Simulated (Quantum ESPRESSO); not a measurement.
# AlAs, zinc blende or diamond type, strained in the (001) plane: a series in biaxial strain in the plane, part 3 of 6

Aim: how the results for AlAs, zinc blende or diamond type, strained in the (001) plane change with biaxial strain in the plane.

Quantum ESPRESSO 7.5; plane-wave DFT, PBE, GBRV ultrasoft pseudopotentials.

So far. Step 2 (Relaxing cell and ions of the reference):  The last row is no step: it is a fresh SCF in the final cell with a new plane-wave basis, -0 meV from the row before. Step 3 (Relaxing cell and ions, -4 %):  The last row is no step: it is a fresh SCF in the final cell with a new plane-wave basis, -0 meV from the row before.

## 5. Complex band structure, -4 %

Level of this step: complex band structure by pwcond; plane-wave DFT, PBE, GBRV ultrasoft pseudopotentials (Quantum ESPRESSO).

pwcond with ikind = 0 solves for the decaying states at each energy.

File m0.cbs.in:

```
&inputcond
  outdir = './out'
  prefixl = 'm0.scf'
  band_file = 'm0.cbs'
  ikind = 0
  ewind = 4.0
  epsproj = 1e-05
  nz1 = 7
  energy0 = 3.5
  denergy = -0.1
/
3
  0.00000000 0.00000000 1.00000000
  0.50000000 0.00000000 1.00000000
  0.50000000 0.50000000 1.00000000
46
```

Launch:

```sh
> OMP_NUM_THREADS=1 mpirun -n 4 pwcond.x -in m0.cbs.in > m0.cbs.out
```

What it wrote:

```text
[banner, memory and clock lines left out]
Program PWCOND v.7.5 starts

          URL

     ./out/m0.scf.save/

     IMPORTANT: XC functional enforced from input :
     Exchange-correlation= PBE
                           (   1   4   3   4   0   0   0)
     Any further DFT definition will be discarded
     Please, verify this is what you really want

     Reading collected, re-writing distributed wavefunctions

===== INPUT FILE containing the left lead =====

     GEOMETRY:

     lattice parameter (alat)  =       7.3603  a.u.
     the volume                =     607.5189 (a.u.)^3
     the cross section         =      54.1733 (a.u.)^2
     l of the unit cell        =       1.5236 (alat)
     number of atoms/cell      =            4
     number of atomic types    =            2

     crystal axes: (cart. coord. in units of alat)
               a(1) = (  1.0000  0.0000  0.0000 )
               a(2) = (  0.0000  1.0000  0.0000 )
               a(3) = (  0.0000  0.0000  1.5236 )

   Cartesian axes

     site n.     atom                  positions (alat units)
          1        Al     tau(  1)=(  0.0000  0.0000  1.5236  )
          2        As     tau(  2)=(  0.5000  0.0000  0.3809  )
          3        Al     tau(  3)=(  0.5000  0.5000  0.7618  )
          4        As     tau(  4)=(  0.0000  0.5000  1.1427  )

     nr1s                      =           30
     nr2s                      =           30
     nr3s                      =           45
     nr1sx                     =           30
     nr2sx                     =           30
     nr3sx                     =           45
     nr1                       =           36
     nr2                       =           36
     nr3                       =           54
     nr1x                      =           36
     nr2x                      =           36
     nr3x                      =           54

 _______________________________
  Radii of nonlocal spheres:

     type       ibeta     ang. mom.          radius (alat units)
       Al         1         0                    0.2607
       Al         2         1                    0.2607
       Al         3         2                    0.2607
       As         1         0                    0.2618
       As         2         0                    0.2618
       As         3         1                    0.2618
       As         4         1                    0.2618
       As         5         2                    0.2618
       As         6         2                    0.2618
----- General information -----

----- Complex band structure calculation -----

     nrx                       =           30
     nry                       =           30
     nz1                       =            7

     energy0               =         3.5E+00
     denergy               =        -1.0E-01
     nenergy               =         46
     ecut2d                =         4.0E+01
     ewind                 =         4.0E+00
     epsproj               =         1.0E-05

     number of k_|| points=    3
                       cryst. coord.
        k(    1) = (   0.0000000   0.0000000), wk =   0.3333333
        k(    2) = (   0.5000000   0.0000000), wk =   0.3333333
        k(    3) = (   0.5000000   0.5000000), wk =   0.3333333
----- Information about left lead -----

     nocros                   =            9
     noins                    =           45
     norb                     =           63
     norbf                    =           63
     nrz                      =           45

      iorb      type   ibeta   ang. mom.   m       position (alat)
        1        1       1        0        1   taunew(   1)=(  0.0000  0.0000  0.0000)
        2        1       2        1        1   taunew(   2)=(  0.0000  0.0000  0.0000)
        3        1       2        1        2   taunew(   3)=(  0.0000  0.0000  0.0000)
        4        1       2        1        3   taunew(   4)=(  0.0000  0.0000  0.0000)
        5        1       3        2        1   taunew(   5)=(  0.0000  0.0000  0.0000)
        6        1       3        2        2   taunew(   6)=(  0.0000  0.0000  0.0000)
        7        1       3        2        3   taunew(   7)=(  0.0000  0.0000  0.0000)
        8        1       3        2        4   taunew(   8)=(  0.0000  0.0000  0.0000)
        9        1       3        2        5   taunew(   9)=(  0.0000  0.0000  0.0000)
       10        2       1        0        1   taunew(  10)=(  0.5000  0.0000  0.3809)
       11        2       2        0        1   taunew(  11)=(  0.5000  0.0000  0.3809)
       12        2       3        1        1   taunew(  12)=(  0.5000  0.0000  0.3809)
       13        2       3        1        2   taunew(  13)=(  0.5000  0.0000  0.3809)
       14        2       3        1        3   taunew(  14)=(  0.5000  0.0000  0.3809)
       15        2       4        1        1   taunew(  15)=(  0.5000  0.0000  0.3809)
       16        2       4        1        2   taunew(  16)=(  0.5000  0.0000  0.3809)
       17        2       4        1        3   taunew(  17)=(  0.5000  0.0000  0.3809)
       18        2       5        2        1   taunew(  18)=(  0.5000  0.0000  0.3809)
       19        2       5        2        2   taunew(  19)=(  0.5000  0.0000  0.3809)
       20        2       5        2        3   taunew(  20)=(  0.5000  0.0000  0.3809)
       21        2       5        2        4   taunew(  21)=(  0.5000  0.0000  0.3809)
       22        2       5        2        5   taunew(  22)=(  0.5000  0.0000  0.3809)
       23        2       6        2        1   taunew(  23)=(  0.5000  0.0000  0.3809)
       24        2       6        2        2   taunew(  24)=(  0.5000  0.0000  0.3809)
       25        2       6        2        3   taunew(  25)=(  0.5000  0.0000  0.3809)
       26        2       6        2        4   taunew(  26)=(  0.5000  0.0000  0.3809)
       27        2       6        2        5   taunew(  27)=(  0.5000  0.0000  0.3809)
       28        1       1        0        1   taunew(  28)=(  0.5000  0.5000  0.7618)
       29        1       2        1        1   taunew(  29)=(  0.5000  0.5000  0.7618)
       30        1       2        1        2   taunew(  30)=(  0.5000  0.5000  0.7618)
       31        1       2        1        3   taunew(  31)=(  0.5000  0.5000  0.7618)
       32        1       3        2        1   taunew(  32)=(  0.5000  0.5000  0.7618)
       33        1       3        2        2   taunew(  33)=(  0.5000  0.5000  0.7618)
       34        1       3        2        3   taunew(  34)=(  0.5000  0.5000  0.7618)
       35        1       3        2        4   taunew(  35)=(  0.5000  0.5000  0.7618)
       36        1       3        2        5   taunew(  36)=(  0.5000  0.5000  0.7618)
[...]
40        2       3        1        2   taunew(  40)=(  0.0000  0.5000  1.1427)
       41        2       3        1        3   taunew(  41)=(  0.0000  0.5000  1.1427)
       42        2       4        1        1   taunew(  42)=(  0.0000  0.5000  1.1427)
       43        2       4        1        2   taunew(  43)=(  0.0000  0.5000  1.1427)
       44        2       4        1        3   taunew(  44)=(  0.0000  0.5000  1.1427)
       45        2       5        2        1   taunew(  45)=(  0.0000  0.5000  1.1427)
       46        2       5        2        2   taunew(  46)=(  0.0000  0.5000  1.1427)
       47        2       5        2        3   taunew(  47)=(  0.0000  0.5000  1.1427)
       48        2       5        2        4   taunew(  48)=(  0.0000  0.5000  1.1427)
       49        2       5        2        5   taunew(  49)=(  0.0000  0.5000  1.1427)
       50        2       6        2        1   taunew(  50)=(  0.0000  0.5000  1.1427)
       51        2       6        2        2   taunew(  51)=(  0.0000  0.5000  1.1427)
       52        2       6        2        3   taunew(  52)=(  0.0000  0.5000  1.1427)
       53        2       6        2        4   taunew(  53)=(  0.0000  0.5000  1.1427)
       54        2       6        2        5   taunew(  54)=(  0.0000  0.5000  1.1427)
       55        1       1        0        1   taunew(  55)=(  0.0000  0.0000  1.5236)
       56        1       2        1        1   taunew(  56)=(  0.0000  0.0000  1.5236)
       57        1       2        1        2   taunew(  57)=(  0.0000  0.0000  1.5236)
       58        1       2        1        3   taunew(  58)=(  0.0000  0.0000  1.5236)
       59        1       3        2        1   taunew(  59)=(  0.0000  0.0000  1.5236)
       60        1       3        2        2   taunew(  60)=(  0.0000  0.0000  1.5236)
       61        1       3        2        3   taunew(  61)=(  0.0000  0.0000  1.5236)
       62        1       3        2        4   taunew(  62)=(  0.0000  0.0000  1.5236)
       63        1       3        2        5   taunew(  63)=(  0.0000  0.0000  1.5236)
    k slab    z(k)  z(k+1)     crossing(iorb=1,norb)
    1   0.0000 0.0339 0.0339   111111111000000000000000000000000000000000000000000000000000000
    2   0.0339 0.0677 0.0339   111111111000000000000000000000000000000000000000000000000000000
    3   0.0677 0.1016 0.0339   111111111000000000000000000000000000000000000000000000000000000
    4   0.1016 0.1354 0.0339   111111111111111111111111111000000000000000000000000000000000000
    5   0.1354 0.1693 0.0339   111111111111111111111111111000000000000000000000000000000000000
    6   0.1693 0.2032 0.0339   111111111111111111111111111000000000000000000000000000000000000
    7   0.2032 0.2370 0.0339   111111111111111111111111111000000000000000000000000000000000000
    8   0.2370 0.2709 0.0339   111111111111111111111111111000000000000000000000000000000000000
    9   0.2709 0.3047 0.0339   000000000111111111111111111000000000000000000000000000000000000
   10   0.3047 0.3386 0.0339   000000000111111111111111111000000000000000000000000000000000000
   11   0.3386 0.3724 0.0339   000000000111111111111111111000000000000000000000000000000000000
   12   0.3724 0.4063 0.0339   000000000111111111111111111000000000000000000000000000000000000
   13   0.4063 0.4402 0.0339   000000000111111111111111111000000000000000000000000000000000000
   14   0.4402 0.4740 0.0339   000000000111111111111111111000000000000000000000000000000000000
   15   0.4740 0.5079 0.0339   000000000111111111111111111111111111000000000000000000000000000
   16   0.5079 0.5417 0.0339   000000000111111111111111111111111111000000000000000000000000000
   17   0.5417 0.5756 0.0339   000000000111111111111111111111111111000000000000000000000000000
   18   0.5756 0.6095 0.0339   000000000111111111111111111111111111000000000000000000000000000
   19   0.6095 0.6433 0.0339   000000000111111111111111111111111111000000000000000000000000000
   20   0.6433 0.6772 0.0339   000000000000000000000000000111111111000000000000000000000000000
   21   0.6772 0.7110 0.0339   000000000000000000000000000111111111000000000000000000000000000
   22   0.7110 0.7449 0.0339   000000000000000000000000000111111111000000000000000000000000000
   23   0.7449 0.7787 0.0339   000000000000000000000000000111111111000000000000000000000000000
   24   0.7787 0.8126 0.0339   000000000000000000000000000111111111000000000000000000000000000
   25   0.8126 0.8465 0.0339   000000000000000000000000000111111111000000000000000000000000000
   26   0.8465 0.8803 0.0339   000000000000000000000000000111111111000000000000000000000000000
   27   0.8803 0.9142 0.0339   000000000000000000000000000111111111111111111111111111000000000
   28   0.9142 0.9480 0.0339   000000000000000000000000000111111111111111111111111111000000000
   29   0.9480 0.9819 0.0339   000000000000000000000000000111111111111111111111111111000000000
   30   0.9819 1.0158 0.0339   000000000000000000000000000111111111111111111111111111000000000
   31   1.0158 1.0496 0.0339   000000000000000000000000000111111111111111111111111111000000000
   32   1.0496 1.0835 0.0339   000000000000000000000000000000000000111111111111111111000000000
   33   1.0835 1.1173 0.0339   000000000000000000000000000000000000111111111111111111000000000
   34   1.1173 1.1512 0.0339   000000000000000000000000000000000000111111111111111111000000000
   35   1.1512 1.1851 0.0339   000000000000000000000000000000000000111111111111111111000000000
   36   1.1851 1.2189 0.0339   000000000000000000000000000000000000111111111111111111000000000
   37   1.2189 1.2528 0.0339   000000000000000000000000000000000000111111111111111111000000000
   38   1.2528 1.2866 0.0339   000000000000000000000000000000000000111111111111111111111111111
   39   1.2866 1.3205 0.0339   000000000000000000000000000000000000111111111111111111111111111
   40   1.3205 1.3543 0.0339   000000000000000000000000000000000000111111111111111111111111111
   41   1.3543 1.3882 0.0339   000000000000000000000000000000000000111111111111111111111111111
   42   1.3882 1.4221 0.0339   000000000000000000000000000000000000111111111111111111111111111
   43   1.4221 1.4559 0.0339   000000000000000000000000000000000000000000000000000000111111111
   44   1.4559 1.4898 0.0339   000000000000000000000000000000000000000000000000000000111111111
   45   1.4898 1.5236 0.0339   000000000000000000000000000000000000000000000000000000111111111
 ngper, shell number =          177          27
 ngper, n2d =          177         148
---  E-Ef =    3.5000000  k =    0.0000000   0.0000000
---  ie =          1  ik =          1
 Nchannels of the left tip =            1
 Right moving states:
   k1(2pi/a)   k2(2pi/a)   E-Ef (eV)
   0.4376700   0.0000000   3.5000000
 Left moving states:
   k1(2pi/a)   k2(2pi/a)   E-Ef (eV)
  -0.4376700   0.0000000   3.5000000

---  E-Ef =    3.4000000  k =    0.0000000   0.0000000
---  ie =          2  ik =          1
 Nchannels of the left tip =            3
 Right moving states:
   k1(2pi/a)   k2(2pi/a)   E-Ef (eV)
   0.2722823   0.0000000   3.4000000
  -0.3098618  -0.0000000   3.4000000
   0.4109424   0.0000000   3.4000000
 Left moving states:
   k1(2pi/a)   k2(2pi/a)   E-Ef (eV)
  -0.2722823   0.0000000   3.4000000
   0.3098618  -0.0000000   3.4000000
  -0.4109424   0.0000000   3.4000000
[... further energies and points left out ...]
---  E-Ef =   -0.9000000  k =    0.5000000   0.5000000
---  ie =         45  ik =          3
 Nchannels of the left tip =            0
 Right moving states:
   k1(2pi/a)   k2(2pi/a)   E-Ef (eV)
 Left moving states:
   k1(2pi/a)   k2(2pi/a)   E-Ef (eV)

---  E-Ef =   -1.0000000  k =    0.5000000   0.5000000
---  ie =         46  ik =          3
 Nchannels of the left tip =            0
 Right moving states:
   k1(2pi/a)   k2(2pi/a)   E-Ef (eV)
 Left moving states:
   k1(2pi/a)   k2(2pi/a)   E-Ef (eV)

Note: The following floating-point exceptions are signalling: IEEE_UNDERFLOW_FLAG
Note: The following floating-point exceptions are signalling: IEEE_UNDERFLOW_FLAG
Note: The following floating-point exceptions are signalling: IEEE_UNDERFLOW_FLAG
Note: The following floating-point exceptions are signalling: IEEE_UNDERFLOW_FLAG
```

It took 2.7 min on 4 MPI ranks of Arm Neoverse V1, shared host; peak memory 0.3 GiB.

K across = (0, 0) in the cell's reciprocal vectors; values within 0.0025 1/Å of each other count once, columns are sorted by size at each energy, a dash where no further value was kept. The Im kz of the slowest decaying states by energy, zero at the highest filled level of the SCF mesh:

| energy (eV) | decay 1 (Å⁻¹) | decay 2 (Å⁻¹) | decay 3 (Å⁻¹) |
| --- | --- | --- | --- |
| -1.00 | 0.708 | 0.967 | 1.71 |
| -0.90 | 0.695 | 0.953 | 1.70 |
| -0.80 | 0.681 | 0.939 | 1.69 |
| -0.60 | 0.652 | 0.91 | 1.68 |
| -0.50 | 0.638 | 0.895 | 1.67 |
| -0.40 | 0.028 | 0.623 | 0.88 |
| -0.30 | 0.061 | 0.607 | 0.864 |
| -0.10 | 0.093 | 0.575 | 0.832 |
| 0.00 | 0.014 | 0.104 | 0.558 |
| 0.10 | 0.11 | 0.541 | 0.799 |
| 0.20 | 0.119 | 0.152 | 0.523 |
| 0.30 | 0.124 | 0.181 | 0.504 |
| 0.50 | 0.13 | 0.224 | 0.464 |
| 0.60 | 0.132 | 0.24 | 0.442 |
| 0.70 | 0.133 | 0.253 | 0.419 |
| 0.80 | 0.132 | 0.264 | 0.394 |
| 0.90 | 0.131 | 0.274 | 0.368 |
| 1.10 | 0.125 | 0.289 | 0.307 |
| 1.20 | 0.121 | 0.271 | 0.295 |
| 1.30 | 0.115 | 0.228 | 0.3 |
| 1.40 | 0.108 | 0.175 | 0.304 |
| 1.60 | 0.088 | 0.309 | 0.493 |
| 1.70 | 0.073 | 0.31 | 0.466 |
| 1.80 | 0.052 | 0.311 | 0.439 |
| 1.90 | 0.31 | 0.409 | 1.46 |
| 2.00 | 0.309 | 0.378 | 1.45 |
| 2.20 | 0.306 | 1.43 | 1.46 |
| 2.30 | 0.265 | 0.303 | 1.42 |
| 2.40 | 0.215 | 0.299 | 1.41 |
| 2.50 | 0.15 | 0.295 | 1.4 |
| 2.60 | 0.29 | 1.39 | 1.43 |
| 2.80 | 0.278 | 1.37 | 1.41 |
| 2.90 | 0.271 | 1.36 | 1.40 |
| 3.00 | 0.263 | 1.35 | 1.39 |
| 3.10 | 0.254 | 1.34 | 1.38 |
| 3.30 | 0.233 | 1.32 | 1.37 |
| 3.40 | 0.221 | 1.31 | 1.36 |
| 3.50 | 0.016 | 0.207 | 1.30 |

K across = (1/2, 0) in the cell's reciprocal vectors; values within 0.0025 1/Å of each other count once, columns are sorted by size at each energy, a dash where no further value was kept. Im kz of the slowest decaying states against energy, zero at the highest filled level of the SCF mesh:

| energy (eV) | decay 1 (Å⁻¹) | decay 2 (Å⁻¹) | decay 3 (Å⁻¹) |
| --- | --- | --- | --- |
| -1.00 | 0.114 | 0.564 | 1.12 |
| -0.90 | 0.129 | 0.49 | 1.11 |
| -0.80 | 0.141 | 0.374 | 1.10 |
| -0.60 | 0.159 | 0.3 | 1.08 |
| -0.50 | 0.166 | 0.426 | 1.07 |
| -0.40 | 0.172 | 0.489 | 1.05 |
| -0.30 | 0.177 | 0.531 | 1.04 |
| -0.10 | 0.183 | 0.582 | 1.02 |
| 0.00 | 0.186 | 0.598 | 1.01 |
| 0.10 | 0.187 | 0.611 | 0.996 |
| 0.20 | 0.188 | 0.621 | 0.983 |
| 0.30 | 0.188 | 0.629 | 0.971 |
| 0.50 | 0.185 | 0.639 | 0.946 |
| 0.60 | 0.183 | 0.642 | 0.933 |
| 0.70 | 0.18 | 0.644 | 0.92 |
| 0.80 | 0.176 | 0.645 | 0.906 |
| 0.90 | 0.171 | 0.645 | 0.893 |
| 1.10 | 0.159 | 0.642 | 0.865 |
| 1.20 | 0.151 | 0.64 | 0.851 |
| 1.30 | 0.142 | 0.637 | 0.837 |
| 1.40 | 0.131 | 0.633 | 0.822 |
| 1.60 | 0.103 | 0.625 | 0.792 |
| 1.70 | 0.083 | 0.62 | 0.777 |
| 1.80 | 0.053 | 0.614 | 0.761 |
| 1.90 | 0.608 | 0.745 | 1.69 |
| 2.00 | 0.602 | 0.728 | 1.69 |
| 2.20 | 0.588 | 0.694 | 1.67 |
| 2.30 | 0.58 | 0.676 | 1.66 |
| 2.40 | 0.571 | 0.657 | 1.65 |
| 2.50 | 0.563 | 0.638 | 1.65 |
| 2.60 | 0.554 | 0.618 | 1.64 |
| 2.80 | 0.534 | 0.575 | 1.62 |
| 2.90 | 0.523 | 0.552 | 1.61 |
| 3.00 | 0.512 | 0.528 | 1.60 |
| 3.10 | 0.5 | 1.59 | - |
| 3.30 | 0.443 | 0.475 | 1.58 |
| 3.40 | 0.408 | 0.462 | 1.57 |
| 3.50 | 0.368 | 0.447 | 1.56 |

K across = (1/2, 1/2) in the cell's reciprocal vectors; values within 0.0025 1/Å of each other count once, columns are sorted by size at each energy, a dash where no further value was kept. Table of Im kz of the slowest decaying states by energy, zero at the highest filled level of the SCF mesh:

| energy (eV) | decay 1 (Å⁻¹) | decay 2 (Å⁻¹) | decay 3 (Å⁻¹) |
| --- | --- | --- | --- |
| -1.00 | 0.294 | 1.90 | 2.07 |
| -0.80 | 0.291 | 0.298 | 1.89 |
| -0.70 | 0.289 | 0.298 | 1.88 |
| -0.50 | 0.282 | 0.298 | 1.87 |
| -0.40 | 0.277 | 0.297 | 1.86 |
| -0.20 | 0.265 | 0.293 | 1.85 |
| -0.10 | 0.259 | 0.29 | 1.84 |
| 0.00 | 0.251 | 0.287 | 1.83 |
| 0.10 | 0.243 | 0.283 | 1.83 |
| 0.20 | 0.233 | 0.279 | 1.82 |
| 0.40 | 0.212 | 0.269 | 1.81 |
| 0.60 | 0.185 | 0.256 | 1.79 |
| 0.70 | 0.169 | 0.248 | 1.79 |
| 0.90 | 0.129 | 0.232 | 1.77 |
| 1.00 | 0.101 | 0.222 | 1.77 |
| 1.20 | 0.2 | 1.75 | 1.93 |
| 1.30 | 0.187 | 1.75 | 1.93 |
| 1.50 | 0.156 | 1.73 | 1.91 |
| 1.60 | 0.136 | 1.72 | 1.91 |
| 1.80 | 0.083 | 1.71 | 1.90 |
| 1.90 | 0.026 | 1.70 | 1.89 |
| 2.10 | 1.69 | 1.88 | 1.99 |
| 2.30 | 1.67 | 1.86 | 1.98 |
| 2.40 | 1.66 | 1.86 | 1.97 |
| 2.60 | 1.65 | 1.84 | 1.95 |
| 2.70 | 1.64 | 1.84 | 1.95 |
| 2.90 | 1.62 | 1.82 | 1.93 |
| 3.00 | 1.62 | 1.81 | 1.92 |
| 3.20 | 1.60 | 1.80 | 1.91 |
| 3.30 | 1.59 | 1.79 | 1.90 |
| 3.50 | 1.58 | 1.78 | 1.88 |

(Continued in part 4 of 6.)

[Logs are printed without paths, hosts, clocks, repeated set-up lines and the standing remarks that a program may print on its own settings, such as how far it seeks lower states.]

[Hosts, paths, dates, database ids (printed as entryN), source tags and the programs' standing remarks are cut or masked in the printed files.]

[Maps of the electrostatic potential energy from the unnamed code leave out the sawtooth potential of an applied field or a dipole correction, so their vacuum need not be flat; planar profiles and work functions include it.]
